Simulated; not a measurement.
# B on Pt(111): change of the work function, part 2 of 5

Aim: the work function of Pt(111) at several coverages of B (top site), and the dipole that each adsorbate carries.

Plane-wave DFT, LDA, built-in PAW (the session's first sound run).

So far, work function, upper face (eV): step 2 (the clean slab) 6.02.

**3. The covered slab, k-mesh 4×4×1, coverage 0.111 ML**

System of this step: BPt36 (B/Pt(111)). The cell holds 37 atoms: 36 Pt and 1 B. Its edges and angles: a = 8.316 Å, b = 8.316 Å, c = 26.904 Å, α = 90.0°, β = 90.0°, γ = 60.0°. Vacuum lies along c.

The clean slab as it ended is repeated in the plane and the adsorbate is set on one face; the cell's size fixes the coverage, and the k-mesh shrinks with it to keep the sampling density about even. Adsorbate and upper layers relax, since the dipole depends on the height.

input.yaml

```yaml
crystal:
  lattice:
    - [8.3155757468, 1.0e-10, 0.0]
    - [4.1577878733, 7.2014998438, 0.0]
    - [0.0, 0.0, 26.903587743]
  atoms:
    - { symbol: Pt, position: [0.0, 0.0, 0.3345278736] }
    - { symbol: Pt, position: [0.1111111111, 0.1111111111, 0.4186509682] }
    - { symbol: Pt, position: [0.2222222222, 0.2222222222, 0.5006147915] }
    - { symbol: Pt, position: [0.0, 0.0, 0.5836986462] }
    - { symbol: Pt, position: [0.0, 0.3333333333, 0.3345278736] }
    - { symbol: Pt, position: [0.1111111111, 0.4444444444, 0.4186509682] }
    - { symbol: Pt, position: [0.2222222222, 0.5555555556, 0.5006147915] }
    - { symbol: Pt, position: [0.0, 0.3333333333, 0.5836986462] }
    - { symbol: Pt, position: [0.0, 0.6666666667, 0.3345278736] }
    - { symbol: Pt, position: [0.1111111111, 0.7777777778, 0.4186509682] }
    - { symbol: Pt, position: [0.2222222222, 0.8888888889, 0.5006147915] }
    - { symbol: Pt, position: [0.0, 0.6666666667, 0.5836986462] }
    - { symbol: Pt, position: [0.3333333333, 0.0, 0.3345278736] }
    - { symbol: Pt, position: [0.4444444444, 0.1111111111, 0.4186509682] }
    - { symbol: Pt, position: [0.5555555556, 0.2222222222, 0.5006147915] }
    - { symbol: Pt, position: [0.3333333333, 0.0, 0.5836986462] }
    - { symbol: Pt, position: [0.3333333333, 0.3333333333, 0.3345278736] }
    - { symbol: Pt, position: [0.4444444444, 0.4444444444, 0.4186509682] }
    - { symbol: Pt, position: [0.5555555556, 0.5555555556, 0.5006147915] }
    - { symbol: Pt, position: [0.3333333333, 0.3333333333, 0.5836986462] }
    - { symbol: Pt, position: [0.3333333333, 0.6666666667, 0.3345278736] }
    - { symbol: Pt, position: [0.4444444444, 0.7777777778, 0.4186509682] }
    - { symbol: Pt, position: [0.5555555556, 0.8888888889, 0.5006147915] }
    - { symbol: Pt, position: [0.3333333333, 0.6666666667, 0.5836986462] }
    - { symbol: Pt, position: [0.6666666667, 0.0, 0.3345278736] }
    - { symbol: Pt, position: [0.7777777778, 0.1111111111, 0.4186509682] }
    - { symbol: Pt, position: [0.8888888889, 0.2222222222, 0.5006147915] }
    - { symbol: Pt, position: [0.6666666667, 0.0, 0.5836986462] }
    - { symbol: Pt, position: [0.6666666667, 0.3333333333, 0.3345278736] }
    - { symbol: Pt, position: [0.7777777778, 0.4444444444, 0.4186509682] }
    - { symbol: Pt, position: [0.8888888889, 0.5555555556, 0.5006147915] }
    - { symbol: Pt, position: [0.6666666667, 0.3333333333, 0.5836986462] }
    - { symbol: Pt, position: [0.6666666667, 0.6666666667, 0.3345278736] }
    - { symbol: Pt, position: [0.7777777778, 0.7777777778, 0.4186509682] }
    - { symbol: Pt, position: [0.8888888889, 0.8888888889, 0.5006147915] }
    - { symbol: Pt, position: [0.6666666667, 0.6666666667, 0.5836986462] }
    - { symbol: B, position: [0.0, 0.0, 0.6654721264] }
kpoints:
  mp_grid: { grid: [4, 4, 1] }
hamiltonian:
  xc: lda
scf:
  occupations: { method: fermi_dirac, width: 0.1 }
  convergence: { dr2_threshold: 1.0e-08 }
efield:
  axis: 3
  dipole_correction: true
  ramp_position: 0.97
  ramp_width: 0.06
relax:
  f_tol: 0.02
  max_steps: 60
  constraints:
    - { sites: [0, 1, 4, 5, 8, 9, 12, 13, 16, 17, 20, 21, 24, 25, 28, 29, 32, 33] }
output:
  bader: true
  write_potential: true
  write_density: true
  volumetric_format: npy
```

Command:

```console
> dft run input.yaml --threads 4 --pin off --max-ram 12288MiB --backend cpu --events-out ev --progress --plain --runs-dir out
```

Numbers of over 12 decimals in the logs are rounded to 6 here.

What it wrote:

```text
[...]
Crystal: 37 atoms, lattice volume = 1611.111 Å³
Basis set: ecut = 420 eV, 31337 PW (Γ)
Bands: 391, of which v1, the nominal top of the filled ones, is band 326 counted from 1 (325 counted from 0)
Symmetry: 6 space group operations
[...]
k-points: 4 of 16 (time reversal used)
[...]
SCF iter   1: F=—  HF=-440952.439031 eV  |F-HF|=—  |Δ(HF+E_count)|=         —  Δρ=6.91e-3  dr2=2.56e0  ethr=1.77e-3  p=-0.089 e·Å  D=-9.99e-3 V/Å  ΔV_dip=0.27 eV  dr2_dipole=6.48e-2  V_vac-E_F(+/−)=5.80/5.53 eV  ⟨swp⟩=7.2  Hψ=6749  notcnv=0  defer=64
[...]
SCF iter  13: F=-440952.269782 eV  HF=-440952.269782 eV  |F-HF|=1.69e-9  |Δ(HF+E_count)|=   4.48e-9  Δρ=2.70e-7  dr2=3.39e-9  ethr=1.54e-12  p=0.067 e·Å  D=7.58e-3 V/Å  ΔV_dip=-0.20 eV  dr2_dipole=6.96e-11  V_vac-E_F(+/−)=5.82/6.03 eV  ⟨swp⟩=8.5  Hψ=9375  notcnv=0
SCF 1 converged in 13 iterations: F = -440952.269782 eV  dr2 = 3.39e-9
[...]
relax step   1: F+E_penalty+E_count = -440952.26978205 eV  Δ(F+E_penalty+E_count) = +0.000e0 eV  max|allowed force component| = 3.528e0 eV/Å  Δτ_max = 0.0000 Å  (13 SCF iters, accepted)
[...]
SCF iter  12: F=-440953.122509 eV  HF=-440953.122509 eV  |F-HF|=6.46e-9  |Δ(HF+E_count)|=   2.23e-8  Δρ=4.52e-7  dr2=8.99e-9  ethr=1.54e-12  p=0.038 e·Å  D=4.24e-3 V/Å  ΔV_dip=-0.11 eV  dr2_dipole=7.19e-10  V_vac-E_F(+/−)=5.92/6.04 eV  ⟨swp⟩=9.0  Hψ=10429  notcnv=0
SCF 2 converged in 12 iterations: F = -440953.122509 eV  dr2 = 8.99e-9
relax step   2: F+E_penalty+E_count = -440953.12250924 eV  Δ(F+E_penalty+E_count) = -8.527e-1 eV  max|allowed force component| = 1.267e0 eV/Å  Δτ_max = 0.1947 Å  (12 SCF iters, accepted)
SCF iter   1: F=—  HF=-440953.184502 eV  |F-HF|=—  |Δ(HF+E_count)|=         —  Δρ=3.37e-3  dr2=2.63e-1  ethr=4.71e-4  p=0.038 e·Å  D=4.24e-3 V/Å  ΔV_dip=-0.11 eV  dr2_dipole=1.16e-3  V_vac-E_F(+/−)=5.92/6.03 eV  ⟨swp⟩=3.5  Hψ=3361  notcnv=0  defer=136
[...]
SCF iter  12: F=-440953.134017 eV  HF=-440953.134017 eV  |F-HF|=2.10e-9  |Δ(HF+E_count)|=   1.98e-9  Δρ=2.18e-7  dr2=2.01e-9  ethr=1.54e-12  p=0.040 e·Å  D=4.54e-3 V/Å  ΔV_dip=-0.12 eV  dr2_dipole=4.78e-12  V_vac-E_F(+/−)=5.92/6.04 eV  ⟨swp⟩=9.5  Hψ=10201  notcnv=0
SCF 3 converged in 12 iterations: F = -440953.134017 eV  dr2 = 2.01e-9
relax step   3: F+E_penalty+E_count = -440953.13401676 eV  Δ(F+E_penalty+E_count) = -1.151e-2 eV  max|allowed force component| = 1.274e0 eV/Å  Δτ_max = 0.0850 Å  (12 SCF iters, accepted)
[...]
relax step   4: F+E_penalty+E_count = -440953.16658718 eV  Δ(F+E_penalty+E_count) = -3.257e-2 eV  max|allowed force component| = 8.667e-2 eV/Å  Δτ_max = 0.0486 Å  (11 SCF iters, accepted)
SCF iter   1: F=—  HF=-440953.172605 eV  |F-HF|=—  |Δ(HF+E_count)|=         —  Δρ=5.88e-4  dr2=4.09e-3  ethr=1.05e-5  p=0.039 e·Å  D=4.41e-3 V/Å  ΔV_dip=-0.12 eV  dr2_dipole=3.80e-4  V_vac-E_F(+/−)=5.92/6.04 eV  ⟨swp⟩=2.5  Hψ=3212  notcnv=0  defer=136
[...]
SCF iter   9: F=-440953.168020 eV  HF=-440953.168020 eV  |F-HF|=1.86e-9  |Δ(HF+E_count)|=  5.82e-10  Δρ=3.38e-7  dr2=5.27e-9  ethr=1.54e-12  p=0.039 e·Å  D=4.40e-3 V/Å  ΔV_dip=-0.12 eV  dr2_dipole=1.55e-10  V_vac-E_F(+/−)=5.92/6.04 eV  ⟨swp⟩=9.0  Hψ=10136  notcnv=0
SCF 5 converged in 9 iterations: F = -440953.168020 eV  dr2 = 5.27e-9
relax step   5: F+E_penalty+E_count = -440953.16801972 eV  Δ(F+E_penalty+E_count) = -1.433e-3 eV  max|allowed force component| = 4.012e-3 eV/Å  Δτ_max = 0.0179 Å  (9 SCF iters, accepted)
NSCF: frozen V_eff on 4 k-points
[...]
SCF converged after 9 iterations
Free energy (F): -440953.168020 eV
[...]
Internal energy: -440951.273813 eV  (E = F + TS)
E sigma→0 (E₀):  -440952.220916 eV
Entropy (-TS):   -1.894207 eV (-51.195 meV/atom)
Fermi energy:    3.862477 eV
Dipole field:    D = 0.004394 V/Å  (p = 0.039124 e·Å, saw-weighted, corrected)
Work function:   Φ+ = 5.9205 eV   Φ− = 6.0387 eV
[...]
--- Forces (eV/Å), atoms counted from 1 ---
  atom   1  Pt     0.00000000    -0.00000000     0.19974662
  atom   2  Pt    -0.03486972    -0.02013204    -0.07367127
  atom   3  Pt    -0.00014102    -0.00008142    -0.00090846
  atom   4  Pt     0.00000000    -0.00000000     0.00127073
  atom   5  Pt    -0.00756228     0.01054716     0.20435832
  atom   6  Pt     0.00892076    -0.00515040    -0.21109917
  atom   7  Pt    -0.00000000     0.00016283    -0.00090846
  atom   8  Pt    -0.00234594    -0.00314182    -0.00027512
  atom   9  Pt    -0.01291525     0.00127555     0.20435832
  atom  10  Pt    -0.00000000     0.04026409    -0.07367127
  atom  11  Pt     0.00133869    -0.00077289    -0.00039566
  atom  12  Pt     0.00154793     0.00360255    -0.00027512
  atom  13  Pt     0.00535297    -0.01182271     0.20435832
  atom  14  Pt    -0.00000000     0.01030081    -0.21109917
  atom  15  Pt     0.00014102    -0.00008142    -0.00090846
  atom  16  Pt    -0.00389387    -0.00046073    -0.00027512
  atom  17  Pt     0.00000000    -0.00000000     0.20030974
  atom  18  Pt    -0.00892076    -0.00515040    -0.21109917
  atom  19  Pt    -0.00055965    -0.00032311    -0.00026246
  atom  20  Pt     0.00000000     0.00000000     0.00003520
  atom  21  Pt     0.01291525     0.00127555     0.20435832
  atom  22  Pt     0.03051595    -0.01761839    -0.28021614
  atom  23  Pt    -0.00000000     0.00064622    -0.00026246
  atom  24  Pt    -0.00154793     0.00360255    -0.00027512
  atom  25  Pt    -0.00535297    -0.01182271     0.20435832
  atom  26  Pt     0.03486972    -0.02013204    -0.07367127
  atom  27  Pt    -0.00000000     0.00154579    -0.00039566
  atom  28  Pt     0.00389387    -0.00046073    -0.00027512
  atom  29  Pt     0.00756228     0.01054716     0.20435832
  atom  30  Pt    -0.00000000     0.03523678    -0.28021614
  atom  31  Pt     0.00055965    -0.00032311    -0.00026246
  atom  32  Pt     0.00234594    -0.00314182    -0.00027512
  atom  33  Pt     0.00000000    -0.00000000     0.07993269
  atom  34  Pt    -0.03051595    -0.01761839    -0.28021614
  atom  35  Pt    -0.00133869    -0.00077289    -0.00039566
  atom  36  Pt     0.00000000    -0.00000000     0.00008439
  atom  37  B     -0.00000000     0.00000000    -0.00401244
  max |Σ_I F_I| component: 2.21e-3 eV/Å
--- Band table (eV) ---
  k-point 0: bands = [... 322 lower, 3.4681, 3.4726, 3.4726, 3.4824, 3.4900, 3.5595, 3.5595, 3.5653, ... 61 higher]
  k-point 1: bands = [... 322 lower, 3.6769, 3.6777, 3.7676, 3.7875, 3.8455, 3.9161, 3.9237, 3.9326, ... 61 higher]
  k-point 2: bands = [... 322 lower, 3.8340, 3.8556, 3.8746, 3.9017, 3.9051, 3.9219, 4.1113, 4.1340, ... 61 higher]
  k-point 3: bands = [... 322 lower, 3.7786, 3.8848, 3.9158, 3.9344, 3.9459, 3.9588, 4.0341, 4.0939, ... 61 higher]
--- Relaxed structure (5 steps of the walk, 5 accepted, 0 SCFs on fresh bases) ---
  F+E_penalty+E_count = -440953.16801972 eV   max|allowed force component| = 4.012e-3 eV/Å
  atoms:
    - { symbol: Pt, position: [0.0, 0.0, 0.334528] }
    - { symbol: Pt, position: [0.111111, 0.111111, 0.418651] }
    - { symbol: Pt, position: [0.222028, 0.222028, 0.500613] }
    - { symbol: Pt, position: [2.525824037959936e-18, -8.419413459992405e-19, 0.590731] }
    - { symbol: Pt, position: [-2.7755575615628914e-17, 0.333333, 0.334528] }
    - { symbol: Pt, position: [0.111111, 0.444444, 0.418651] }
    - { symbol: Pt, position: [0.222028, 0.555945, 0.500613] }
    - { symbol: Pt, position: [1.5850800112154895e-5, 0.335407, 0.583767] }
    - { symbol: Pt, position: [0.0, 0.666667, 0.334528] }
    - { symbol: Pt, position: [0.111111, 0.777778, 0.418651] }
    - { symbol: Pt, position: [0.219585, 0.890207, 0.501575] }
    - { symbol: Pt, position: [1.585080011218265e-5, 0.664577, 0.583767] }
    - { symbol: Pt, position: [0.333333, 0.0, 0.334528] }
    - { symbol: Pt, position: [0.444444, 0.111111, 0.418651] }
    - { symbol: Pt, position: [0.555945, 0.222028, 0.500613] }
    - { symbol: Pt, position: [0.335407, 1.5850800112162887e-5, 0.583767] }
    - { symbol: Pt, position: [0.333333, 0.333333, 0.334528] }
    - { symbol: Pt, position: [0.444444, 0.444444, 0.418651] }
    - { symbol: Pt, position: [0.555601, 0.555601, 0.500323] }
    - { symbol: Pt, position: [0.333333, 0.333333, 0.583560] }
    - { symbol: Pt, position: [0.333333, 0.666667, 0.334528] }
    - { symbol: Pt, position: [0.444444, 0.777778, 0.418651] }
    - { symbol: Pt, position: [0.555601, 0.888798, 0.500323] }
    - { symbol: Pt, position: [0.335407, 0.664577, 0.583767] }
    - { symbol: Pt, position: [0.666667, 0.0, 0.334528] }
    - { symbol: Pt, position: [0.777778, 0.111111, 0.418651] }
    - { symbol: Pt, position: [0.890207, 0.219585, 0.501575] }
    - { symbol: Pt, position: [0.664577, 1.5850800112162792e-5, 0.583767] }
    - { symbol: Pt, position: [0.6666666667, 0.3333333333, 0.334528] }
    - { symbol: Pt, position: [0.777778, 0.444444, 0.418651] }
    - { symbol: Pt, position: [0.888798, 0.555601, 0.500323] }
    - { symbol: Pt, position: [0.664577, 0.335407, 0.583767] }
    - { symbol: Pt, position: [0.666667, 0.666667, 0.334528] }
    - { symbol: Pt, position: [0.777778, 0.777778, 0.418651] }
    - { symbol: Pt, position: [0.890207, 0.890207, 0.501575] }
    - { symbol: Pt, position: [0.666667, 0.666667, 0.583574] }
    - { symbol: B, position: [-2.5075130283164728e-18, 8.358376761179951e-19, 0.658491] }
--- Bader charges: 37 sites ---
  site symbol  charge [e]  shift [e]
     0     Pt     -0.0497     0.0000
     1     Pt      0.0460     0.0000
     2     Pt      0.0495     0.0000
     3     Pt     -0.7108     0.0009
     4     Pt     -0.0493     0.0000
     5     Pt      0.0484     0.0000
     6     Pt      0.0495     0.0000
     7     Pt     -0.0519     0.0000
     8     Pt     -0.0492     0.0000
     9     Pt      0.0461     0.0000
    10     Pt      0.0174     0.0000
    11     Pt     -0.0519     0.0000
    12     Pt     -0.0492     0.0000
    13     Pt      0.0484     0.0000
    14     Pt      0.0495     0.0000
    15     Pt     -0.0519     0.0000
    16     Pt     -0.0507     0.0000
    17     Pt      0.0484     0.0000
    18     Pt      0.0486     0.0000
    19     Pt     -0.0492     0.0000
    20     Pt     -0.0493     0.0000
    21     Pt      0.0480     0.0000
    22     Pt      0.0486     0.0000
    23     Pt     -0.0519     0.0000
    24     Pt     -0.0493     0.0000
    25     Pt      0.0461     0.0000
    26     Pt      0.0174     0.0000
    27     Pt     -0.0519     0.0000
    28     Pt     -0.0492     0.0000
    29     Pt      0.0479     0.0000
    30     Pt      0.0486     0.0000
    31     Pt     -0.0519     0.0000
    32     Pt     -0.0454     0.0000
    33     Pt      0.0479     0.0000
    34     Pt      0.0175     0.0000
    35     Pt     -0.0496     0.0000
    36      B      0.7881     0.0009
  estimated error of the sums over rays = 5.2e-4 e
```

It took 16 min on 4 threads of Arm Neoverse V1, shared host; peak memory 10 GiB; 47 min of CPU time.

The steps of the relaxation:

| step | energy less that of the first step (eV) | largest force component (eV/Å) |
| --- | --- | --- |
| 1 | 0.0000 | 3.5284 |
| 2 | -0.8527 | 1.2673 |
| 3 | -0.8642 | 1.2738 |
| 4 | -0.8968 | 0.0867 |
| 5 | -0.8982 | 0.0040 |

The run keeps the 6 symmetry operations that it works with, so distortions that break them were not tested.

The atoms that moved most (Å):

| atom | dx | dy | dz | length |
| --- | --- | --- | --- | --- |
| Pt4 | 0.000 | 0.000 | 0.189 | 0.189 |
| B37 | 0.000 | 0.000 | -0.188 | 0.188 |
| Pt35 | 0.016 | 0.009 | 0.026 | 0.032 |
| Pt27 | 0.000 | -0.019 | 0.026 | 0.032 |
| Pt11 | -0.016 | 0.009 | 0.026 | 0.032 |
| Pt12 | -0.009 | -0.015 | 0.002 | 0.017 |
| Pt24 | 0.009 | -0.015 | 0.002 | 0.017 |
| Pt16 | 0.017 | 0.000 | 0.002 | 0.017 |

Final coordinates:

```cif
data_structure
_symmetry_space_group_name_H-M 'P 1'
_symmetry_Int_Tables_number 1
_cell_length_a 8.3156
_cell_length_b 8.3156
_cell_length_c 26.9036
_cell_angle_alpha 90.000
_cell_angle_beta 90.000
_cell_angle_gamma 60.000
_cell_volume 1611.11
loop_
_atom_site_label
_atom_site_type_symbol
_atom_site_fract_x
_atom_site_fract_y
_atom_site_fract_z
_atom_site_occupancy
Pt1 Pt 0.00000 0.00000 0.33453 1
Pt2 Pt 0.11111 0.11111 0.41865 1
Pt3 Pt 0.22203 0.22203 0.50061 1
Pt4 Pt 0.00000 0.00000 0.59073 1
Pt5 Pt 0.00000 0.33333 0.33453 1
Pt6 Pt 0.11111 0.44444 0.41865 1
Pt7 Pt 0.22203 0.55594 0.50061 1
Pt8 Pt 0.00002 0.33541 0.58377 1
Pt9 Pt 0.00000 0.66667 0.33453 1
Pt10 Pt 0.11111 0.77778 0.41865 1
Pt11 Pt 0.21959 0.89021 0.50158 1
Pt12 Pt 0.00002 0.66458 0.58377 1
Pt13 Pt 0.33333 0.00000 0.33453 1
Pt14 Pt 0.44444 0.11111 0.41865 1
Pt15 Pt 0.55594 0.22203 0.50061 1
Pt16 Pt 0.33541 0.00002 0.58377 1
Pt17 Pt 0.33333 0.33333 0.33453 1
Pt18 Pt 0.44444 0.44444 0.41865 1
Pt19 Pt 0.55560 0.55560 0.50032 1
Pt20 Pt 0.33333 0.33333 0.58356 1
Pt21 Pt 0.33333 0.66667 0.33453 1
Pt22 Pt 0.44444 0.77778 0.41865 1
Pt23 Pt 0.55560 0.88880 0.50032 1
Pt24 Pt 0.33541 0.66458 0.58377 1
Pt25 Pt 0.66667 0.00000 0.33453 1
Pt26 Pt 0.77778 0.11111 0.41865 1
Pt27 Pt 0.89021 0.21959 0.50158 1
Pt28 Pt 0.66458 0.00002 0.58377 1
Pt29 Pt 0.66667 0.33333 0.33453 1
Pt30 Pt 0.77778 0.44444 0.41865 1
Pt31 Pt 0.88880 0.55560 0.50032 1
Pt32 Pt 0.66458 0.33541 0.58377 1
Pt33 Pt 0.66667 0.66667 0.33453 1
Pt34 Pt 0.77778 0.77778 0.41865 1
Pt35 Pt 0.89021 0.89021 0.50158 1
Pt36 Pt 0.66667 0.66667 0.58357 1
B37 B 0.00000 0.00000 0.65849 1
```

Numbers from this step:

- energy at zero smearing: -440952.2209 eV
- work function, upper face: 5.920 eV
- work function, lower face: 6.039 eV
- dipole along the normal: 0.03912 e·Å
- step between the vacuum levels: -0.1182 eV

Running mean over 2.263 Å of the planar mean; the ramp of the sawtooth is left out. The electron's electrostatic potential energy less the Fermi level by z:

| z (Å) | electron's electrostatic potential energy less the Fermi level (eV) |
| --- | --- |
| 3.5 | 6.04 |
| 4.0 | 6.04 |
| 4.5 | 6.04 |
| 5.0 | 6.04 |
| 5.5 | 6.03 |
| 6.0 | 5.98 |
| 6.5 | 5.79 |
| 7.0 | 4.96 |
| 7.5 | 1.54 |
| 8.0 | -4.70 |
| 8.5 | -9.76 |
| 9.0 | -11.4 |
| 9.5 | -11.7 |
| 10.0 | -11.9 |
| 10.5 | -11.9 |
| 11.0 | -12.1 |
| 11.5 | -12.2 |
| 12.0 | -12.6 |
| 12.5 | -12.7 |
| 13.0 | -12.4 |
| 13.5 | -12.2 |
| 14.0 | -12.1 |
| 14.5 | -12.1 |
| 15.0 | -12.0 |
| 15.5 | -11.7 |
| 16.0 | -11.0 |
| 16.5 | -7.76 |
| 17.0 | -1.88 |
| 17.5 | 2.97 |
| 18.0 | 4.62 |
| 18.5 | 5.12 |
| 19.0 | 5.54 |
| 19.5 | 5.81 |
| 20.0 | 5.89 |
| 20.5 | 5.91 |
| 21.0 | 5.92 |
| 21.5 | 5.92 |
| 22.0 | 5.92 |
| 22.5 | 5.92 |
| 23.0 | 5.92 |
| 23.5 | 5.92 |

The relaxation took 5 steps and lowered the energy by 0.90 eV; the largest force on the free atoms ends at 0.0040 eV/Å.

The covered face has 5.92 eV, -0.10 eV against the clean one; the bare back face has moved by +0.01 eV, a measure of how thin the slab is.

(Continued in part 3 of 5.)

[Logs are printed without paths, hosts, clocks, repeated set-up lines and the standing remarks that a program may print on its own settings, such as how far it seeks lower states.]

[Hosts, paths, dates, database ids (printed as entryN), source tags and the programs' standing remarks are cut or masked in the printed files.]

[Maps of the electrostatic potential energy from the program leave out the sawtooth potential of an applied field or a dipole correction, so their vacuum need not be flat; planar profiles and work functions include it.]
